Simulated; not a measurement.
Entries from a set of simulations; values are calculated unless marked as measured.

```cif
data_au
_symmetry_space_group_name_H-M 'P 1'
_symmetry_Int_Tables_number 1
_cell_length_a 2.8838
_cell_length_b 2.8838
_cell_length_c 65.8416
_cell_angle_alpha 90.000
_cell_angle_beta 90.000
_cell_angle_gamma 120.000
_cell_volume 474.19
loop_
_atom_site_label
_atom_site_type_symbol
_atom_site_fract_x
_atom_site_fract_y
_atom_site_fract_z
_atom_site_occupancy
Au1 Au 0.00000 0.00000 0.10632 1
Au2 Au 0.33333 0.66667 0.14208 1
Au3 Au 0.66667 0.33333 0.17784 1
Au4 Au 0.00000 0.00000 0.21360 1
Au5 Au 0.33333 0.66667 0.24936 1
Au6 Au 0.66667 0.33333 0.28512 1
Au7 Au 0.00000 0.00000 0.32088 1
Au8 Au 0.33333 0.66667 0.35664 1
Au9 Au 0.66667 0.33333 0.39241 1
Au10 Au 0.00000 0.00000 0.42817 1
Au11 Au 0.33333 0.66667 0.46393 1
Au12 Au 0.00000 0.00000 0.53607 1
Au13 Au 0.33333 0.66667 0.57183 1
Au14 Au 0.66667 0.33333 0.60759 1
Au15 Au 0.00000 0.00000 0.64336 1
Au16 Au 0.33333 0.66667 0.67912 1
Au17 Au 0.66667 0.33333 0.71488 1
Au18 Au 0.00000 0.00000 0.75064 1
Au19 Au 0.33333 0.66667 0.78640 1
Au20 Au 0.66667 0.33333 0.82216 1
Au21 Au 0.00000 0.00000 0.85792 1
Au22 Au 0.33333 0.66667 0.89368 1
_calc_subject 'Current across vacuum gaps: Au(111) / 4.75 Å vacuum / Au(111) and others'
_calc_method 'plane-wave DFT, LDA, PAW files; density and current solved under bias between two reservoirs (Landauer), atoms on ideal sites; PAW set soft_1'
_calc_program 'unnamed code'
_calc_settings_of_one_run 'cutoff 420 eV, 8×8×1 k-mesh, Fermi-Dirac occupations, smearing width 0.1 eV, left face Au(111), right face Au(111), gap 4.75 A, plane to plane, PAW set soft 1'
_calc_cost '3 runs, 6.5 min in all on 4 threads of Intel Xeon Platinum 8375C at 2.90GHz (Ice Lake), shared host (the runs of this entry)'
_calc_notes 'Spin-orbit coupling is left out, which matters for Au.'
_calc_i_v_at_0p6_v_gap_3p25_a '0.4818 G0 per cell'
_calc_i_v_at_0p6_v_gap_4p75_a '0.04978 G0 per cell'
_calc_i_v_at_0p6_v_gap_6p5_a '0.001073 G0 per cell'
_calc_decay_constant_beta_over_all_gaps '1.89 Å⁻¹'
_calc_decay_constant_beta_between_the_two_widest_gaps '2.19 Å⁻¹'
_calc_apparent_barrier_2beta_2_8m_from_the_widest_gaps '4.58 eV'
```

[Logs are printed without paths, hosts, clocks, repeated set-up lines and the standing remarks that a program may print on its own settings, such as how far it seeks lower states.]

[Hosts, paths, dates, database ids (printed as entryN), source tags and the programs' standing remarks are cut or masked in the printed files.]
